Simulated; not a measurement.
# The 1T-HfTe2 bilayer (AA) under a gate, part 2 of 3

Wanted: Fermi level and gate voltage of the 1T-HfTe2 bilayer (AA) as it is charged.

Plane-wave DFT, PBE-D3(BJ), built-in PAW.

So far. Step 2 (Relaxation): The lattice constant a goes from 3.970 to 3.896 Å.

## Step 3: Gated layer, added electrons 0, start network

The slab is cut off from its images along the normal. A charged sheet stands for each gate, the layer takes the opposite charge, and a barrier ahead of the sheet keeps electrons from leaking to it. The uncharged case sets the zero; a dense mesh is needed because few carriers fill a small part of the zone.

The cell differs from the one that the last finished run ended in (c 52.786 → 51.117 Å).

Contents of input.yaml:

```yaml
crystal:
  lattice:
    - [3.8957290558, 0.0, 0.0]
    - [-1.9478645279, 3.3738003286, 0.0]
    - [0.0, 0.0, 51.1165806604]
  atoms:
    - { symbol: Te, position: [0.6666666667, 0.3333333333, 0.4000658834] }
    - { symbol: Hf, position: [0.0, 0.0, 0.4352995077] }
    - { symbol: Te, position: [0.3333333333, 0.6666666667, 0.4703000807] }
    - { symbol: Te, position: [0.6666666667, 0.3333333333, 0.5296999193] }
    - { symbol: Hf, position: [0.0, 0.0, 0.5647004923] }
    - { symbol: Te, position: [0.3333333333, 0.6666666667, 0.5999341166] }
  periodic: [true, true, false]
  symmetry: { detect: true }
kpoints:
  mp_grid: { grid: [42, 42, 1] }
  band_path:
    path: [[0, 0, 0], [0.5, 0, 0], [0.33333333, 0.33333333, 0], [0, 0, 0]]
    npoints: 16
hamiltonian:
  xc: pbe
  dispersion: d3bj
scf:
  occupations: { method: fermi_dirac, width: 0.02585 }
  convergence: { dr2_threshold: 1.0e-10 }
output:
  forces: true
  eigenvalues: true
  dos: { projected: true, e_range: [-3, 3], de: 0.01 }
  write_potential: true
  write_density: true
  volumetric_format: npy
  elf: true
external_charges:
  - { charge: 0, barrier: 10, axis: 3, height: 34.167, sigma: 0.25 }
```

The run is started by

```console
$ dft run input.yaml --threads 8 --pin off --max-ram 16384MiB --backend cpu --events-out ev --progress --plain --runs-dir out
```

Numbers of over 12 decimals in the logs are rounded to 6 here.

The log of the run:

```text
[...]
Crystal: 6 atoms, lattice volume = 671.846 Å³
Basis set: ecut = 420 eV, 13311 PW (Γ), exchange–correlation on 54×54×720 points (8 copies of the dense FFT grid, shifted against one another)
Bands: 70, of which v1, the nominal top of the filled ones, is band 58 counted from 1 (57 counted from 0)
Symmetry: 6 space group operations
k-points: 169 of 1764 (time reversal used)
[...]
SCF iter   1: F=—  HF=-59369.653926 eV  |F-HF|=—  |Δ(HF+E_count)|=         —  Δρ=8.19e-4  dr2=1.54e-2  ethr=1.77e-3  ⟨swp⟩=13.6  Hψ=71057  notcnv=0  defer=267
[...]
SCF iter  11: F=-59369.652016 eV  HF=-59369.652016 eV  |F-HF|=5.09e-10  |Δ(HF+E_count)|=   1.14e-9  Δρ=1.52e-8  dr2=1.16e-12  ethr=1.00e-12  ⟨swp⟩=8.8  Hψ=67763  notcnv=0
SCF 1 converged in 11 iterations: F = -59369.652016 eV  dr2 = 1.16e-12
[...]
NSCF: frozen V_eff on 49 k-points
WARN: The output density's exchange-correlation potential varies sharply where the density is thin. Do not read a vacuum level from v_tot or v_xc, or from such a field of the output density. On a cell that repeats whose density bears no net charge and no dipole along the vacuum's axis use v_es (v_loc + v_h of the components); under efield.dipole_correction with no amplitude use v_es + v_field, which holds any externa [...]
SCF converged after 11 iterations
an eigenvalue changed by more than its tolerance at an iteration that met the thresholds in force, so the SCF went on 1 time: the last check found none over its tolerance
Free energy (F): -59369.652016 eV
[...]
Internal energy: -59369.648205 eV  (E = F + TS)
E sigma→0 (E₀):  -59369.650110 eV
Entropy (-TS):   -0.003810 eV (-0.635 meV/atom)
Fermi energy:    -4.681092 eV
[...]
--- Forces (eV/Å), atoms and charges each counted from 1 ---
  atom   1  Te     0.00000000     0.00000000     0.00989060
  atom   2  Hf    -0.00000000    -0.00000000     0.00007068
  atom   3  Te    -0.00000000    -0.00000000    -0.00824647
  atom   4  Te     0.00000000     0.00000000     0.00701935
  atom   5  Hf     0.00000000     0.00000000     0.00086860
  atom   6  Te    -0.00000000    -0.00000000    -0.02330819
  external charge   1     0.00000000     0.00000000     0.01370548
  max |Σ_I F_I| component, the external charges' with the atoms': 4.98e-8 eV/Å
--- Band table (eV; the first three rows and the last of 169) ---
  k-point 0: bands = [... 54 lower, -4.3308, -4.3308, -4.1636, -4.1636, -3.8678, -3.7084, -3.7084, -3.6931, ... 8 higher]
  k-point 1: bands = [... 54 lower, -4.4425, -4.3821, -4.2893, -4.2200, -3.8386, -3.6804, -3.6610, -3.6378, ... 8 higher]
  k-point 2: bands = [... 54 lower, -4.6913, -4.5408, -4.5021, -4.3450, -3.8317, -3.6595, -3.5433, -3.5200, ... 8 higher]
  k-point 168: bands = [... 54 lower, -7.0860, -7.0851, -6.8147, -6.8136, -3.0316, -2.9674, -2.8178, -2.8175, ... 8 higher]
```

Wall time 3.9 min (8 threads of Arm Neoverse V2, shared host); peak memory 5.6 GiB.

Reading the cycles: dr2 is the Hartree energy of the density residual (eV), the measure of convergence; HF is the Harris–Foulkes estimate of the energy, which meets the free energy F at convergence.

This step gave:

| Item | Value |
| --- | --- |
| energy at zero smearing | -59369.6501 eV |
| potential beyond the upper barrier and gate, less the barrier, from the Fermi level | 4.655 eV |

Running mean over a fixed 2.7 Å (it still follows the layers) of the planar mean; beyond a gate it holds the 10 eV model barrier. Table of electron's electrostatic potential energy less the Fermi level by z:

| z (Å) | electron's electrostatic potential energy less the Fermi level (eV) |
| --- | --- |
| 4 | 4.71 |
| 5 | 4.71 |
| 6 | 4.71 |
| 7 | 4.71 |
| 8 | 4.71 |
| 9 | 4.71 |
| 10 | 4.71 |
| 11 | 4.71 |
| 12 | 4.71 |
| 13 | 4.71 |
| 14 | 4.71 |
| 15 | 4.71 |
| 16 | 4.71 |
| 17 | 4.69 |
| 18 | 4.39 |
| 19 | 2.52 |
| 20 | 0.0929 |
| 21 | -3.63 |
| 22 | -5.88 |
| 23 | -4.93 |
| 24 | -1.86 |
| 25 | 0.683 |
| 26 | 0.676 |
| 27 | -1.42 |
| 28 | -4.69 |
| 29 | -6.02 |
| 30 | -3.96 |
| 31 | -0.297 |
| 32 | 2.34 |
| 33 | 5.03 |
| 34 | 9.02 |
| 35 | 12.7 |
| 36 | 14.6 |
| 37 | 14.7 |
| 38 | 14.7 |
| 39 | 14.7 |
| 40 | 14.7 |
| 41 | 14.7 |
| 42 | 14.7 |
| 43 | 14.7 |
| 44 | 14.7 |
| 45 | 14.7 |
| 46 | 14.7 |
| 47 | 14.7 |

The density of states has structure finer than the step of the table below, so its rows give means over 0.1 eV, whole bins alone (the curve runs from -3 to 1.99 eV). Peaks (eV: height): -2.70: 13.4, -2.61: 12.7, -2.25: 11.8, -2.17: 9.97, -2.05: 12.3, -1.98: 14.7, -1.92: 12.0.

The density of states by energy, zero at the Fermi level; means over each step:

energy (eV), density of states (states/eV a cell) and a bar:
```
     -2.9        4.2 ##########
     -2.8        4.5 ###########
     -2.7        9.4 #########################
     -2.6       10.4 ############################
     -2.5        8.2 #####################
     -2.4        6.7 #################
     -2.3        7.9 #####################
     -2.2        9.3 #########################
     -2.1        9.5 #########################
     -2.0       11.1 ##############################
     -1.9        8.8 #######################
     -1.8        5.4 #############
     -1.7        5.1 #############
     -1.6        5.7 ##############
     -1.5        7.0 ##################
     -1.4        6.0 ###############
     -1.3        4.1 ##########
     -1.2        3.9 #########
     -1.1        3.7 ########
     -1.0        3.1 #######
     -0.9        3.5 ########
     -0.8        2.7 ######
     -0.7        2.7 ######
     -0.6        2.0 ####
     -0.5        1.3 ##
     -0.4        1.0 #
     -0.3        0.8 
     -0.2        0.7 
     -0.1        1.3 ##
      0.0        1.8 ###
      0.1        2.1 ####
      0.2        2.2 ####
      0.3        2.3 #####
      0.4        2.4 #####
      0.5        2.5 #####
      0.6        2.8 ######
      0.7        3.2 #######
      0.8        4.8 ############
      0.9        3.4 ########
      1.0        4.3 ##########
      1.1        2.8 ######
      1.2        2.2 ####
      1.3        2.3 ####
      1.4        2.4 #####
      1.5        4.8 ############
      1.6        4.8 ############
      1.7        4.0 #########
      1.8        3.9 #########
      1.9        4.2 ##########
```

Projected DOS per atom over height of the atomic layer and energy from the Fermi level. Layers: Te Hf Te Te Hf Te from below.

Values in states/eV, 22 rows by 6 columns, each cell a mean:
```
0.30 1.43 0.27 0.27 1.43 0.30
0.32 1.47 0.31 0.31 1.46 0.32
0.25 1.14 0.23 0.23 1.14 0.25
0.14 0.85 0.13 0.13 0.85 0.14
0.18 1.46 0.19 0.19 1.47 0.18
0.21 1.47 0.19 0.19 1.46 0.21
0.16 0.93 0.16 0.16 0.93 0.16
0.18 0.77 0.17 0.17 0.77 0.18
0.17 0.63 0.17 0.17 0.63 0.17
0.14 0.23 0.12 0.12 0.23 0.14
0.19 0.13 0.16 0.16 0.13 0.19
0.44 0.20 0.36 0.37 0.20 0.44
0.63 0.27 0.61 0.61 0.27 0.63
0.75 0.31 0.67 0.67 0.31 0.75
0.98 0.37 0.90 0.90 0.37 0.98
1.35 0.50 1.22 1.22 0.50 1.35
1.07 0.62 0.98 0.98 0.62 1.07
1.78 1.75 1.68 1.68 1.75 1.78
1.52 1.26 1.50 1.50 1.26 1.52
1.44 1.09 1.16 1.16 1.09 1.44
1.59 1.33 1.60 1.60 1.33 1.60
0.64 0.53 0.98 0.98 0.53 0.64
```
Columns: height of the atomic layer (Å) from 20.4 to 30.7 (not evenly spaced); rows upwards: energy from the Fermi level (eV) from -2.98 to 1.97.

The electronic bands at the labelled points (eV, zero at the Fermi level):

| point | band 55 | band 56 | band 57 | band 58 | band 59 | band 60 | band 61 | band 62 |
| --- | --- | --- | --- | --- | --- | --- | --- | --- |
| Γ | 0.35 | 0.35 | 0.52 | 0.52 | 0.81 | 0.97 | 0.97 | 0.99 |
| halfway | -1.52 | -0.90 | -0.89 | -0.71 | 0.31 | 0.43 | 1.88 | 2.10 |
| M | -2.12 | -1.53 | -1.13 | -0.87 | -0.17 | -0.02 | 2.62 | 2.62 |
| halfway | -2.42 | -2.13 | -2.08 | -1.75 | 0.74 | 1.05 | 2.41 | 2.49 |
| K | -2.40 | -2.40 | -2.13 | -2.13 | 1.65 | 1.71 | 1.86 | 1.86 |
| halfway | -1.78 | -1.75 | -1.32 | -0.99 | 0.93 | 1.09 | 1.46 | 1.68 |
| Γ | 0.35 | 0.35 | 0.52 | 0.52 | 0.81 | 0.97 | 0.97 | 0.99 |

ELF in the ca plane at fractional y = 0.000, with atoms of Hf within 0.2 Å of it. It is the smooth field of the valence electrons, not physical close to the nuclei.

Values, 6 rows by 16 columns, each cell a mean:
```
0.00 0.00 0.00 0.00 0.00 0.01 0.10 0.20 0.49 0.72 0.19 0.15 0.02 0.15 0.19 0.72
0.00 0.00 0.00 0.00 0.01 0.11 0.43 0.58 0.29 0.24 0.51 0.47 0.11 0.47 0.51 0.24
0.00 0.00 0.00 0.00 0.03 0.31 0.67 0.60 0.50 0.35 0.62 0.60 0.22 0.60 0.62 0.35
0.00 0.00 0.00 0.00 0.02 0.26 0.63 0.62 0.44 0.28 0.63 0.59 0.19 0.59 0.63 0.28
0.00 0.00 0.00 0.00 0.00 0.06 0.31 0.48 0.31 0.37 0.40 0.37 0.07 0.37 0.40 0.37
0.00 0.00 0.00 0.00 0.00 0.01 0.06 0.14 0.54 0.77 0.15 0.10 0.02 0.10 0.15 0.77
```
Columns run along c (16.0 Å, from fractional 0.26 to 0.57 of the cell), rows up along a (3.9 Å). Atoms in or near the plane, at fractional coordinates: Hf at (0.44, 0.00), Hf at (0.56, 0.00).

Valence density in the ca plane at fractional y = 0.000, with atoms of Hf within 0.2 Å of it. It is the smooth field of the valence electrons, not physical close to the nuclei.

Values in e/Å³, 6 rows by 16 columns, each cell a mean:
```
 0  0  0  0  0  0  0  0  4 10  0  0  0  0  0 10
 0  0  0  0  0  0  0  0  0  1  0  0  0  0  0  1
 0  0  0  0  0  0  0  0  0  0  0  0  0  0  0  0
 0  0  0  0  0  0  0  0  0  0  0  0  0  0  0  0
 0  0  0  0  0  0  0  0  1  2  0  0  0  0  0  2
 0  0  0  0  0  0  0  0  6 16  0  0  0  0  0 16
```
Columns run along c (16.0 Å, from fractional 0.26 to 0.57 of the cell), rows up along a (3.9 Å). Atoms in or near the plane, at fractional coordinates: Hf at (0.44, 0.00), Hf at (0.56, 0.00).

Electrostatic potential energy in the ca plane at fractional y = 0.000, with atoms of Hf within 0.2 Å of it. With pseudopotentials it is smooth inside the atoms' cores, unlike the true potential.

Ten even steps from '0' (-44 eV) to '9' (0 eV), each cell a mean:
```
99999999999999999999985100037899999999986200
99999999999999999999987410268999999999987510
99999999999999999999888766688889999999888766
99999999999999999988888888888888999998888888
99999999999999999987778999998778899987778999
99999999999999999987788999988778999988778999
99999999999999999998888877888888999998888877
99999999999999999999988643578999999999988643
99999999999999999999986200047899999999987300
99999999999999999999985000027899999999986100
```
Columns run along c (16.0 Å, from fractional 0.26 to 0.57 of the cell; values clipped at the 3rd and 97th percentile), rows up along a (3.9 Å). Atoms in or near the plane, at fractional coordinates: Hf at (0.44, 0.00), Hf at (0.56, 0.00).

There is no gap.

## Step 4: Gated layer, added electrons 1×10¹³ per cm², start atoms

input.yaml, the sections that differ from step 3:

```yaml
total_charge: -0.013143
kpoints:
  mp_grid: { grid: [42, 42, 1] }
output:
  forces: true
  eigenvalues: true
  write_potential: true
  write_density: true
  volumetric_format: npy
external_charges:
  - { charge: 0, barrier: 10, axis: 3, height: 34.167, sigma: 0.25 }
  - { charge: 0.013143, axis: 3, height: 35.667, sigma: 0.5 }
# crystal, hamiltonian, scf: as in step 3
```

The log of the run:

```text
[...]
Crystal: 6 atoms, lattice volume = 671.846 Å³
Basis set: ecut = 420 eV, 13311 PW (Γ), exchange–correlation on 54×54×720 points (8 copies of the dense FFT grid, shifted against one another)
Bands: 70, of which v1, the nominal top of the filled ones, is band 58 counted from 1 (57 counted from 0)
Symmetry: 6 space group operations
k-points: 169 of 1764 (time reversal used)
[...]
SCF iter  13: F=-59369.708985 eV  HF=-59369.708985 eV  |F-HF|=3.57e-10  |Δ(HF+E_count)|=   1.50e-9  Δρ=2.56e-8  dr2=3.76e-12  ethr=1.00e-12  ⟨swp⟩=9.2  Hψ=74001  notcnv=0
SCF 1 converged in 13 iterations: F = -59369.708985 eV  dr2 = 3.76e-12
[...]
SCF converged after 13 iterations
[...]
Free energy (F): -59369.708985 eV
[...]
Internal energy: -59369.705044 eV  (E = F + TS)
E sigma→0 (E₀):  -59369.707014 eV
Entropy (-TS):   -0.003940 eV (-0.657 meV/atom)
Fermi energy:    -4.333963 eV
[...]
--- Forces (eV/Å), atoms and charges each counted from 1 ---
  atom   1  Te     0.00000000     0.00000000     0.01134670
  atom   2  Hf    -0.00000000    -0.00000000    -0.00180250
  atom   3  Te    -0.00000000    -0.00000000    -0.00698967
  atom   4  Te     0.00000000     0.00000000     0.01639734
  atom   5  Hf     0.00000000     0.00000000    -0.01693872
  atom   6  Te    -0.00000000    -0.00000000    -0.01601296
  external charge   1     0.00000000     0.00000000     0.01518819
  external charge   2     0.00000000     0.00000000    -0.00118832
  max |Σ_I F_I| component, the external charges' with the atoms': 5.82e-8 eV/Å
--- Band table (eV; the first three rows and the last of 169) ---
  k-point 0: bands = [... 54 lower, -3.9918, -3.9918, -3.8242, -3.8242, -3.5314, -3.3676, -3.3676, -3.3505, ... 8 higher]
  k-point 1: bands = [... 54 lower, -4.1033, -4.0430, -3.9498, -3.8804, -3.5020, -3.3391, -3.3200, -3.2963, ... 8 higher]
  k-point 2: bands = [... 54 lower, -4.3521, -4.2010, -4.1628, -4.0051, -3.4943, -3.3180, -3.2025, -3.1802, ... 8 higher]
  k-point 168: bands = [... 54 lower, -6.7556, -6.7430, -6.4855, -6.4707, -2.6906, -2.6257, -2.4810, -2.4766, ... 8 higher]
```

Wall time 3.9 min (8 threads); peak memory 5.5 GiB; 31 min of CPU time.

Numbers from this step:

```yaml
energy_at_zero_smearing: -59369.7070 eV
potential_beyond_the_upper_barrier_and_gate_less_the_barrier_from_the_fermi_level: 3.963 eV
```

Against the uncharged case this takes +0.69 V.

## Step 5: Gated layer, added electrons 3×10¹³ per cm², start atoms

input.yaml: that of step 4 with these lines changed.

```diff
@@ -14,3 +14,3 @@
   symmetry: { detect: true }
-total_charge: -0.013143
+total_charge: -0.03943
 kpoints:
@@ -31,2 +31,2 @@
   - { charge: 0, barrier: 10, axis: 3, height: 34.167, sigma: 0.25 }
-  - { charge: 0.013143, axis: 3, height: 35.667, sigma: 0.5 }
+  - { charge: 0.03943, axis: 3, height: 35.667, sigma: 0.5 }
```

The log of the run:

```text
[...]
Crystal: 6 atoms, lattice volume = 671.846 Å³
Basis set: ecut = 420 eV, 13311 PW (Γ), exchange–correlation on 54×54×720 points (8 copies of the dense FFT grid, shifted against one another)
Bands: 70, of which v1, the nominal top of the filled ones, is band 58 counted from 1 (57 counted from 0)
Symmetry: 6 space group operations
k-points: 169 of 1764 (time reversal used)
[...]
--- Band table (eV; the first three rows and the last of 169) ---
  k-point 0: bands = [... 54 lower, -3.3209, -3.3209, -3.1501, -3.1501, -2.8651, -2.6946, -2.6946, -2.6682, ... 8 higher]
  k-point 1: bands = [... 54 lower, -3.4320, -3.3716, -3.2752, -3.2059, -2.8352, -2.6637, -2.6460, -2.6178, ... 8 higher]
  k-point 2: bands = [... 54 lower, -3.6805, -3.5259, -3.4909, -3.3302, -2.8261, -2.6408, -2.5287, -2.5064, ... 8 higher]
  k-point 168: bands = [... 54 lower, -6.1049, -6.0649, -5.8283, -5.7907, -2.0158, -1.9468, -1.8139, -1.8010, ... 8 higher]
[key lines of the parts left out:]
SCF converged after 12 iterations
Free energy (F): -59369.797801 eV
Fermi energy:    -3.646559 eV
```

It took 3.4 min on 8 threads; peak memory 5.5 GiB.

Against the uncharged case this takes +2.06 V.

## Step 6: Gated layer, added electrons 6×10¹³ per cm², start atoms

input.yaml: that of step 5 with these lines changed.

```diff
@@ -14,3 +14,3 @@
   symmetry: { detect: true }
-total_charge: -0.03943
+total_charge: -0.07886
 kpoints:
@@ -31,2 +31,2 @@
   - { charge: 0, barrier: 10, axis: 3, height: 34.167, sigma: 0.25 }
-  - { charge: 0.03943, axis: 3, height: 35.667, sigma: 0.5 }
+  - { charge: 0.07886, axis: 3, height: 35.667, sigma: 0.5 }
```

The log of the run:

```text
[...]
Crystal: 6 atoms, lattice volume = 671.846 Å³
Basis set: ecut = 420 eV, 13311 PW (Γ), exchange–correlation on 54×54×720 points (8 copies of the dense FFT grid, shifted against one another)
Bands: 70, of which v1, the nominal top of the filled ones, is band 58 counted from 1 (57 counted from 0)
Symmetry: 6 space group operations
k-points: 169 of 1764 (time reversal used)
[...]
--- Band table (eV; the first three rows and the last of 169) ---
  k-point 0: bands = [... 54 lower, -2.3336, -2.3336, -2.1529, -2.1529, -1.8840, -1.7032, -1.7032, -1.6595, ... 8 higher]
  k-point 1: bands = [... 54 lower, -2.4441, -2.3837, -2.2775, -2.2083, -1.8536, -1.6696, -1.6542, -1.6138, ... 8 higher]
  k-point 2: bands = [... 54 lower, -2.6919, -2.5275, -2.5019, -2.3319, -1.8426, -1.6416, -1.5375, -1.5124, ... 8 higher]
  k-point 168: bands = [... 54 lower, -5.1234, -5.0645, -4.8494, -4.7871, -1.0225, -0.9427, -0.8317, -0.8056, ... 8 higher]
[key lines of the parts left out:]
SCF converged after 12 iterations
Free energy (F): -59369.869107 eV
Fermi energy:    -2.633603 eV
```

Run time: 3.4 min. Hardware: 8 threads; peak memory 5.5 GiB; 27 min of CPU time.

Against the uncharged case this takes +4.08 V.

## Step 7: Gated layer, added electrons 10×10¹³ per cm², start atoms

input.yaml: that of step 6 with these lines changed.

```diff
@@ -14,3 +14,3 @@
   symmetry: { detect: true }
-total_charge: -0.07886
+total_charge: -0.131434
 kpoints:
@@ -31,2 +31,2 @@
   - { charge: 0, barrier: 10, axis: 3, height: 34.167, sigma: 0.25 }
-  - { charge: 0.07886, axis: 3, height: 35.667, sigma: 0.5 }
+  - { charge: 0.131434, axis: 3, height: 35.667, sigma: 0.5 }
```

The log of the run:

```text
[...]
Crystal: 6 atoms, lattice volume = 671.846 Å³
Basis set: ecut = 420 eV, 13311 PW (Γ), exchange–correlation on 54×54×720 points (8 copies of the dense FFT grid, shifted against one another)
Bands: 70, of which v1, the nominal top of the filled ones, is band 58 counted from 1 (57 counted from 0)
Symmetry: 6 space group operations
k-points: 169 of 1764 (time reversal used)
[...]
--- Band table (eV; the first three rows and the last of 169) ---
  k-point 0: bands = [... 54 lower, -1.0588, -1.0588, -0.8577, -0.8577, -0.6194, -0.4196, -0.4196, -0.3522, ... 8 higher]
  k-point 1: bands = [... 54 lower, -1.1685, -1.1080, -0.9815, -0.9125, -0.5888, -0.3847, -0.3711, -0.3108, ... 8 higher]
  k-point 2: bands = [... 54 lower, -1.4152, -1.2308, -1.2247, -1.0356, -0.5752, -0.3485, -0.2558, -0.2253, ... 8 higher]
  k-point 168: bands = [... 54 lower, -3.8334, -3.7693, -3.5689, -3.4867, 0.2610, 0.3604, 0.4357, 0.4811, ... 8 higher]
[key lines of the parts left out:]
SCF converged after 13 iterations
Free energy (F): -59369.851437 eV
Fermi energy:    -1.321639 eV
```

Wall time 3.6 min (8 threads); peak memory 5.5 GiB; 29 min of CPU time.

Against the uncharged case this takes +6.70 V.

[end of part 2 of 3]

[Logs are printed without paths, hosts, clocks, repeated set-up lines and the standing remarks that a program may print on its own settings, such as how far it seeks lower states.]

[Hosts, paths, dates, database ids (printed as entryN), source tags and the programs' standing remarks are cut or masked in the printed files.]

[Maps of the electrostatic potential energy from the program leave out the sawtooth potential of an applied field or a dipole correction, so their vacuum need not be flat; planar profiles and work functions include it.]

[The density of states shown here was stored with 400 of the rows of the run's finer table, so its peaks can read low, often by over a quarter, or be missed, and its means over a window can be off by a tenth or more.]
